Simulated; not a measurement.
# Simulated STM of Cu(111)-(√3×√3)R30°-H, hcp site, part 2 of 3

What would an STM show on Cu(111)-(√3×√3)R30°-H, hcp site at several biases?

Plane-wave DFT, PBE, built-in PAW (the session's first sound run).

So far, work function, upper face (eV): step 2 (relaxation) 4.79.

## Step 3: Band densities for the images

This step: plane-wave DFT, PBE, built-in PAW; Tersoff-Hamann images.

In the Tersoff-Hamann model the current follows the density of the states between the Fermi level and the bias, at the tip's place. That density is a faint tail, so the mesh is dense, empty bands are added and converged tightly, and narrow windows give the spectrum.

Contents of input.yaml:

```yaml
crystal:
  lattice:
    - [4.4213289857, 0.0, 0.0]
    - [2.2106644929, 3.8289832201, 0.0]
    - [0.0, 0.0, 24.0215722815]
  atoms:
    - { symbol: Cu, position: [-1.7e-09, 0.0, 0.3538486116] }
    - { symbol: Cu, position: [0.333333335, 0.3333333317, 0.3538486116] }
    - { symbol: Cu, position: [0.6666666667, 0.6666666683, 0.3538486116] }
    - { symbol: Cu, position: [0.0, 0.6666666667, 0.4406137262] }
    - { symbol: Cu, position: [0.3333333333, 0.0, 0.4406137262] }
    - { symbol: Cu, position: [0.6666666667, 0.3333333333, 0.4406137262] }
    - { symbol: Cu, position: [0.0, 0.3333333333, 0.5287801761] }
    - { symbol: Cu, position: [0.3333333333, 0.6666666667, 0.5287801761] }
    - { symbol: Cu, position: [0.6666666667, 0.0, 0.5257835282] }
    - { symbol: Cu, position: [-0.0043883786, 0.0, 0.6156404244] }
    - { symbol: Cu, position: [0.3377217119, 0.3289449548, 0.6156404244] }
    - { symbol: Cu, position: [0.6666666667, 0.6710550452, 0.6156404244] }
    - { symbol: H, position: [0.6666666667, 1.0, 0.6551481417] }
kpoints:
  mp_grid: { grid: [18, 18, 1] }
hamiltonian:
  xc: pbe
scf:
  occupations: { method: fermi_dirac, width: 0.05 }
  convergence: { dr2_threshold: 1.0e-09 }
  n_extra_bands: 26
efield:
  axis: 3
  dipole_correction: true
  ramp_position: 0.97
  ramp_width: 0.06
output:
  band_densities:
    - { e_range: [-0.3, 0] }
    - { e_range: [-1.0, 0] }
    - { e_range: [-2.0, 0] }
    - { e_range: [0, 0.3] }
    - { e_range: [0, 1.0] }
    - { e_range: [0, 2.0] }
    - { e_range: [-2.0, -1.8] }
    - { e_range: [-1.8, -1.6] }
    - { e_range: [-1.6, -1.4] }
    - { e_range: [-1.4, -1.2] }
    - { e_range: [-1.2, -1.0] }
    - { e_range: [-1.0, -0.8] }
    - { e_range: [-0.8, -0.6] }
    - { e_range: [-0.6, -0.4] }
    - { e_range: [-0.4, -0.2] }
    - { e_range: [-0.2, 0.0] }
    - { e_range: [0.0, 0.2] }
    - { e_range: [0.2, 0.4] }
    - { e_range: [0.4, 0.6] }
    - { e_range: [0.6, 0.8] }
    - { e_range: [0.8, 1.0] }
    - { e_range: [1.0, 1.2] }
    - { e_range: [1.2, 1.4] }
    - { e_range: [1.4, 1.6] }
    - { e_range: [1.6, 1.8] }
    - { e_range: [1.8, 2.0] }
  band_residual_tolerance: 0.0001
  dos: { projected: true, e_range: [-5, 4] }
  write_potential: true
  write_density: true
  volumetric_format: npy
basis:
  ecutwfc: "600 eV"
```

Launch:

```bash
$ dft run input.yaml --threads 4 --pin off --max-ram 6144MiB --backend cpu --events-out ev --progress --plain --runs-dir out
```

Numbers of over 12 decimals in the logs are rounded to 6 here.

The program printed:

```text
[...]
Crystal: 13 atoms, lattice volume = 406.666 Å³
Basis set: ecut = 600 eV, 13577 PW (Γ)
Bands: 141, of which v1, the nominal top of the filled ones, is band 115 counted from 1 (114 counted from 0)
Symmetry: 6 space group operations
[...]
k-points: 37 of 324 (time reversal used)
[...]
SCF iter   1: F=—  HF=-79515.453940 eV  |F-HF|=—  |Δ(HF+E_count)|=         —  Δρ=2.44e-3  dr2=1.84e-1  ethr=1.77e-3  p=0.028 e·Å  D=1.26e-2 V/Å  ΔV_dip=-0.30 eV  dr2_dipole=3.19e-2  V_vac-E_F(+/−)=4.44/4.74 eV  ⟨swp⟩=6.5  Hψ=21298  notcnv=0  defer=476
[...]
SCF iter  13: F=-79515.453009 eV  HF=-79515.453009 eV  |F-HF|=7.28e-10  |Δ(HF+E_count)|=   4.67e-9  Δρ=4.15e-7  dr2=6.16e-10  ethr=1.00e-12  p=0.001 e·Å  D=6.47e-4 V/Å  ΔV_dip=-0.02 eV  dr2_dipole=8.00e-11  V_vac-E_F(+/−)=4.78/4.79 eV  ⟨swp⟩=19.8  Hψ=26065  notcnv=0
SCF 1 converged in 13 iterations: F = -79515.453009 eV  dr2 = 6.16e-10
[...]
WARN: The output density's exchange-correlation potential varies sharply where the density is thin. Do not read a vacuum level from v_tot or v_xc, or from such a field of the output density. On a cell that repeats whose density bears no net charge and no dipole along the vacuum's axis use v_es (v_loc + v_h of the components); under efield.dipole_correction with no amplitude use v_es + v_field, which holds any externa [...]
SCF converged after 13 iterations
Free energy (F): -79515.453009 eV
[...]
Internal energy: -79515.424110 eV  (E = F + TS)
E sigma→0 (E₀):  -79515.438560 eV
Entropy (-TS):   -0.028899 eV (-2.223 meV/atom)
Fermi energy:    2.824498 eV
Dipole field:    D = 0.000655 V/Å  (p = 0.001473 e·Å, saw-weighted, corrected)
Work function:   Φ+ = 4.7791 eV   Φ− = 4.7948 eV
[...]
--- Band table (eV; the first three rows and the last of 37) ---
  k-point 0: bands = [... 111 lower, 1.2243, 2.2266, 5.3561, 6.2270, 6.2270, 6.4279, 6.4279, 6.4934, ... 22 higher]
  k-point 1: bands = [... 111 lower, 1.2367, 2.3253, 5.0998, 5.5026, 5.7428, 6.0543, 6.3547, 6.7718, ... 22 higher]
  k-point 2: bands = [... 111 lower, 1.4408, 2.5679, 4.3980, 4.8577, 5.2105, 5.4776, 5.7867, 6.4096, ... 22 higher]
  k-point 36: bands = [... 111 lower, 1.2444, 1.2663, 1.2663, 1.9142, 2.3707, 2.3707, 3.9069, 4.6882, ... 22 higher]
--- Band densities, each state counted as filled ---
  window                                       electrons  max residual (eV)  cut levels
  e_range: [-0.3, 0]                            1.074074             2.1e-6           0
  e_range: [-1, 0]                              4.117284             2.1e-6           0
  e_range: [-2, 0]                             34.623457             2.1e-6           0
  e_range: [0, 0.3]                             1.222222             4.2e-5           0
  e_range: [0, 1]                               3.925926             4.2e-5           0
  e_range: [0, 2]                               7.759259             4.2e-5           0
  e_range: [-2, -1.8]                           9.512346             1.2e-6           0
  e_range: [-1.8, -1.6]                        12.086420             1.1e-6           0
  e_range: [-1.6, -1.4]                         6.759259             1.1e-6           0
  e_range: [-1.4, -1.2]                         0.907407             1.2e-6           0
  e_range: [-1.2, -1]                           1.240741             1.2e-6           0
  e_range: [-1, -0.8]                           0.827160             1.2e-6           0
  e_range: [-0.8, -0.6]                         0.981481             1.8e-6           0
  e_range: [-0.6, -0.4]                         0.993827             2.1e-6           0
  e_range: [-0.4, -0.2]                         0.611111             1.9e-6           0
  e_range: [-0.2, 0]                            0.703704             2.1e-6           0
  e_range: [0, 0.2]                             0.925926             4.2e-5           0
  e_range: [0.2, 0.4]                           1.018519             4.0e-5           0
  e_range: [0.4, 0.6]                           0.555556             3.2e-5           0
  e_range: [0.6, 0.8]                           0.740741             1.8e-5           0
  e_range: [0.8, 1]                             0.685185             2.0e-5           0
  e_range: [1, 1.2]                             0.901235             1.7e-5           0
  e_range: [1.2, 1.4]                           0.703704             2.0e-5           0
  e_range: [1.4, 1.6]                           0.537037             1.8e-5           0
  e_range: [1.6, 1.8]                           0.851852             2.0e-5           0
  e_range: [1.8, 2]                             0.839506             2.0e-5           0
```

The job ended after 89 s (4 threads of AMD EPYC 9R14 (Zen 4), shared host; peak memory 4.6 GiB; 5.7 min of CPU time).

The column dr2 measures how far the density is from self-consistency, as an energy; F and HF (Harris–Foulkes) agree once it is small.

This step gave:

| Property | Result |
| --- | --- |
| energy at zero smearing | -79515.4386 eV |
| work function, upper face | 4.779 eV |
| dipole along the normal | 0.001473 e·Å |
| decay constant at -0.3 V | 1.228 Å⁻¹ |
| decay constant at -1 V | 1.268 Å⁻¹ |
| decay constant at -2 V | 1.295 Å⁻¹ |
| decay constant at +0.3 V | 1.220 Å⁻¹ |
| decay constant at +1 V | 1.183 Å⁻¹ |
| decay constant at +2 V | 1.064 Å⁻¹ |

Tip height over the top atom over a1 and a2. Constant current at the density 5.730e-08 e/Å^3, sample bias +0.3 V.

Ten even steps from '0' (4.983 Å) to '9' (5.009 Å):
```
678888654310000134
568888765421101124
567899876543211234
567899987654332334
567899998766544445
667899999887665555
678899999988776666
788889999988888777
888888888888888888
998888877778888999
999887766666788999
999887665555667899
999876654444556789
999876543323345678
899876543211234567
888876542110112456
788886543100001346
678887653210001235
```
Columns: a1 from 0 to 0.944; rows upwards: a2 from 0 to 0.944.

Tip height over the top atom over a1 and a2. Constant current at the density 3.673e-05 e/Å^3, sample bias +1 V.

Ten even steps from '_' (2.991 Å) to '@' (3.009 Å):
```
==**######++--..______............::
--++##%%##**++--............____..::
::++**%%%%%%##++--::::......______..
..--**##%%@@%%##**++--::::....______
..--++##%%@@@@%%##**++==--::::..____
..--++##%%@@@@@@%%%%##**++==--::....
----++**%%@@@@@@@@%%%%####**++++----
++++**####%%%%%%%%%%##########****++
##**######%%%%######**######%%%%####
%%%%##########****++++++**####%%%%%%
@@@@%%%%####**++++--------++**%%@@@@
@@@@%%%%##**++==--::......--++##%%@@
@@@@%%##**++==--::::..____..--++##%%
%%@@%%##**++--::::....______..--**##
%%%%%%##++--::::......______..::++**
##%%##**++--............____..::--++
**######++--..______............::==
++######**--..________..........::--
```
Columns: a1 from 0 to 0.944; rows upwards: a2 from 0 to 0.944.

Tip height over the top atom over a1 and a2. Constant current at the density 3.254e-07 e/Å^3, sample bias +1 V.

Values in Å, 12 rows by 16 columns, each cell a mean:
```
4.999 5.002 5.003 5.004 5.004 5.002 4.999 4.997 4.993 4.991 4.989 4.989 4.989 4.990 4.993 4.995
4.998 5.001 5.003 5.004 5.005 5.004 5.002 5.000 4.997 4.994 4.992 4.991 4.991 4.991 4.993 4.995
4.998 5.000 5.003 5.005 5.006 5.006 5.005 5.003 5.001 4.999 4.997 4.995 4.994 4.994 4.994 4.996
4.999 5.001 5.003 5.005 5.006 5.006 5.006 5.005 5.004 5.002 5.001 4.999 4.997 4.997 4.997 4.998
5.001 5.002 5.003 5.004 5.005 5.006 5.006 5.006 5.005 5.004 5.003 5.003 5.002 5.001 5.001 5.001
5.003 5.004 5.004 5.004 5.004 5.004 5.005 5.004 5.004 5.004 5.004 5.004 5.004 5.004 5.003 5.003
5.005 5.005 5.004 5.004 5.003 5.003 5.002 5.001 5.001 5.002 5.002 5.003 5.004 5.005 5.005 5.006
5.007 5.006 5.005 5.004 5.003 5.002 5.000 4.999 4.999 4.999 4.999 5.001 5.002 5.004 5.005 5.006
5.006 5.006 5.005 5.003 5.002 4.999 4.998 4.996 4.994 4.994 4.995 4.997 4.998 5.001 5.003 5.005
5.004 5.005 5.005 5.003 5.001 4.999 4.996 4.994 4.992 4.992 4.992 4.993 4.995 4.998 5.000 5.003
5.003 5.004 5.004 5.003 5.001 4.999 4.996 4.993 4.991 4.989 4.989 4.990 4.991 4.994 4.997 5.000
5.002 5.003 5.004 5.004 5.002 5.000 4.997 4.994 4.991 4.989 4.988 4.988 4.989 4.992 4.995 4.998
```
Columns: a1 from 0 to 0.944; rows upwards: a2 from 0 to 0.944.

Tip height over the top atom over a1 and a2. Constant current at the density 6.643e-06 e/Å^3, sample bias -0.3 V.

Ten even steps from '0' (2.95 Å) to '9' (3.10 Å):
```
421101235689999875
431100124578999875
432100113457788765
432100012345677665
321100001234455554
321100000112344443
211000000011223332
111000000001111221
100111111100111111
000111122111100000
000112233322110000
000112344443321100
000123445555432110
000123456776654321
100113457788765432
110012457899987543
211012356899998754
321111346799999764
```
Columns: a1 from 0 to 0.944; rows upwards: a2 from 0 to 0.944.

Density over a1 and a2. Constant height 5 Å over the top atom, sample bias +1 V.

Values in units of 1e-7 e/Å³, 12 rows by 16 columns, each cell a mean:
```
3.2 3.3 3.3 3.3 3.3 3.3 3.3 3.2 3.2 3.2 3.2 3.2 3.2 3.2 3.2 3.2
3.2 3.3 3.3 3.3 3.3 3.3 3.3 3.3 3.2 3.2 3.2 3.2 3.2 3.2 3.2 3.2
3.2 3.3 3.3 3.3 3.3 3.3 3.3 3.3 3.3 3.2 3.2 3.2 3.2 3.2 3.2 3.2
3.2 3.3 3.3 3.3 3.3 3.3 3.3 3.3 3.3 3.3 3.3 3.2 3.2 3.2 3.2 3.2
3.3 3.3 3.3 3.3 3.3 3.3 3.3 3.3 3.3 3.3 3.3 3.3 3.3 3.3 3.3 3.3
3.3 3.3 3.3 3.3 3.3 3.3 3.3 3.3 3.3 3.3 3.3 3.3 3.3 3.3 3.3 3.3
3.3 3.3 3.3 3.3 3.3 3.3 3.3 3.3 3.3 3.3 3.3 3.3 3.3 3.3 3.3 3.3
3.3 3.3 3.3 3.3 3.3 3.3 3.3 3.2 3.2 3.2 3.3 3.3 3.3 3.3 3.3 3.3
3.3 3.3 3.3 3.3 3.3 3.3 3.2 3.2 3.2 3.2 3.2 3.2 3.2 3.3 3.3 3.3
3.3 3.3 3.3 3.3 3.3 3.2 3.2 3.2 3.2 3.2 3.2 3.2 3.2 3.2 3.3 3.3
3.3 3.3 3.3 3.3 3.3 3.2 3.2 3.2 3.2 3.2 3.2 3.2 3.2 3.2 3.2 3.3
3.3 3.3 3.3 3.3 3.3 3.3 3.2 3.2 3.2 3.2 3.2 3.2 3.2 3.2 3.2 3.2
```
Columns: a1 from 0 to 0.944; rows upwards: a2 from 0 to 0.944.

The local density of states 4 A over the top atom by energy, zero at the Fermi level; values in e/(Å³ eV):

```
energy (eV)  mean over the cell  over H (atom 13)  over Cu (atom 10)
      -1.90              1.1e-6            1.1e-6             1.1e-6
      -1.70              9.0e-7            9.1e-7             9.1e-7
      -1.50              1.2e-6            1.4e-6             1.2e-6
      -1.30              1.2e-6            1.4e-6             1.2e-6
      -1.10              1.9e-6            2.1e-6             1.9e-6
      -0.90              1.1e-6            1.4e-6             1.1e-6
      -0.70              1.4e-6            1.8e-6             1.4e-6
      -0.50              1.2e-6            1.4e-6             1.1e-6
      -0.30              1.3e-6            1.7e-6             1.3e-6
      -0.10              2.2e-6            2.5e-6             2.2e-6
       0.10              2.3e-6            2.3e-6             2.3e-6
       0.30              3.8e-6            3.3e-6             3.8e-6
       0.50              2.4e-6            2.3e-6             2.4e-6
       0.70              3.4e-6            3.2e-6             3.4e-6
       0.90              5.5e-6            5.7e-6             5.5e-6
       1.10              7.1e-6            6.9e-6             7.1e-6
       1.30              1.0e-5            8.4e-6             1.0e-5
       1.50              9.4e-6            6.5e-6             9.4e-6
       1.70              1.7e-5            1.4e-5             1.7e-5
       1.90              1.6e-5            1.7e-5             1.6e-5
```

States from -2 to 0 eV. The planar mean of the window's density by height over the top atom:

```
height over the top atom (Å)  planar mean of the window's density (e/Å³)
                        1.50                                     0.00157
                        1.75                                      8.4e-4
                        2.00                                      4.5e-4
                        2.25                                      2.4e-4
                        2.50                                      1.3e-4
                        2.75                                      6.8e-5
                        3.00                                      3.6e-5
                        3.25                                      1.9e-5
                        3.50                                      9.8e-6
                        3.75                                      5.1e-6
                        4.00                                      2.7e-6
                        4.25                                      1.4e-6
                        4.50                                      7.3e-7
                        4.75                                      3.8e-7
                        5.00                                      2.0e-7
                        5.25                                      1.1e-7
                        5.50                                      5.6e-8
                        5.75                                      2.9e-8
                        6.00                                      1.6e-8
                        6.25                                      8.2e-9
                        6.50                                      4.4e-9
                        6.75                                      2.4e-9
```

Projected DOS per atom over height of the atomic layer and energy from the Fermi level. Layers: Cu3 Cu3 Cu3 Cu3 H from below.

Ten even steps from '0' (0.03 states/eV) to '9' (5.08 states/eV), each cell a mean:
```
00000
00000
00000
00000
00000
00000
00000
00000
00000
00000
00000
00000
00000
87640
96780
65570
97780
45560
34440
24430
13320
01100
```
Columns: height of the atomic layer (Å) from 8.5 to 15.7 (not evenly spaced); rows upwards: energy from the Fermi level (eV) from -4.97 to 3.92.

Band density in the ca plane at fractional y = 0.000, with atoms of Cu and H within 0.2 Å of it.

Ten steps, logarithmic in the rise over the least value, from '0' (0.00 Å⁻³) to '9' (0.14 Å⁻³), each cell a mean:
```
34588422222222233214786321000000000000000000
23444222222222333322343221100000000000000000
23333222222223675321112332100000000000000000
22333322222224997431113553100000000000000000
22333322222224786421112443100000000000000000
23333322332223454322112332100000000000000000
23333223465322333222222221000000000000000000
23333223798432222222222211000000000000000000
23333223687333222222222211000000000000000000
23333323344332222223333321000000000000000000
33466422222222222224664321000000000000000000
34599522222222222224996321000000000000000000
```
Columns run along c (16.0 Å, from fractional 0.30 to 0.97 of the cell), rows up along a (4.4 Å). Atoms in or near the plane, at fractional coordinates: Cu at (0.35, 0.00), Cu at (0.44, 0.33), Cu at (0.53, 0.67), Cu at (0.62, 0.00), H at (0.66, 0.67).

Band density in the ca plane at fractional y = 0.000, with atoms of Cu and H within 0.2 Å of it.

Ten steps, logarithmic in the rise over the least value, from '0' (0.00 × 1e-1 Å⁻³) to '9' (7.55 × 1e-1 Å⁻³), each cell a mean:
```
23477311111111222113785211000000000000000000
22343211111112232112443221000000000000000000
12222211111113665211112332100000000000000000
12222211111114997310013552100000000000000000
12222211111114786310113442100000000000000000
12222211222112443211112221100000000000000000
12222111465321222111111111000000000000000000
12222112698422221111222110000000000000000000
12222112686322222122222110000000000000000000
12232212343222222223332210000000000000000000
22355311222222222224664211000000000000000000
23588511112111221114896321000000000000000000
```
Columns run along c (16.0 Å, from fractional 0.30 to 0.97 of the cell), rows up along a (4.4 Å). Atoms in or near the plane, at fractional coordinates: Cu at (0.35, 0.00), Cu at (0.44, 0.33), Cu at (0.53, 0.67), Cu at (0.62, 0.00), H at (0.66, 0.67).

Band density in the ca plane at fractional y = 0.000, with atoms of Cu and H within 0.2 Å of it.

Ten steps, logarithmic in the rise over the least value, from '0' (0.00 × 1e0 Å⁻³) to '9' (8.33 × 1e0 Å⁻³), each cell a mean:
```
12588510000000000004785200000000000000000000
01244200000001221001342100000000000000000000
00111000000003674100110110000000000000000000
00000000000014897200000210000000000000000000
00000000000014786200000110000000000000000000
00000000122102443100000000000000000000000000
00000001465200110000000000000000000000000000
00000002798410000000000000000000000000000000
00000002687310000000000000000000000000000000
01122101343100000001221000000000000000000000
02466310011000000002564200000000000000000000
12699610000000000014896210000000000000000000
```
Columns run along c (16.0 Å, from fractional 0.30 to 0.97 of the cell), rows up along a (4.4 Å). Atoms in or near the plane, at fractional coordinates: Cu at (0.35, 0.00), Cu at (0.44, 0.33), Cu at (0.53, 0.67), Cu at (0.62, 0.00), H at (0.66, 0.67).

By hand: a state at energy E under a flat barrier decays with κ = 0.512 √(barrier in eV) Å⁻¹. For the window at +0.3 V the mean barrier is 4.78 − (+0.15) = 4.63 eV, so κ = 1.10 Å⁻¹ for states at the zone centre; the fit gives 1.22 Å⁻¹. It is larger, as for states with momentum along the surface, which decay faster.

Over the biases and setpoints the corrugation runs from 0.017 to 0.20 Å.

(Continued in part 3 of 3.)

[Logs are printed without paths, hosts, clocks, repeated set-up lines and the standing remarks that a program may print on its own settings, such as how far it seeks lower states.]

[Hosts, paths, dates, database ids (printed as entryN), source tags and the programs' standing remarks are cut or masked in the printed files.]
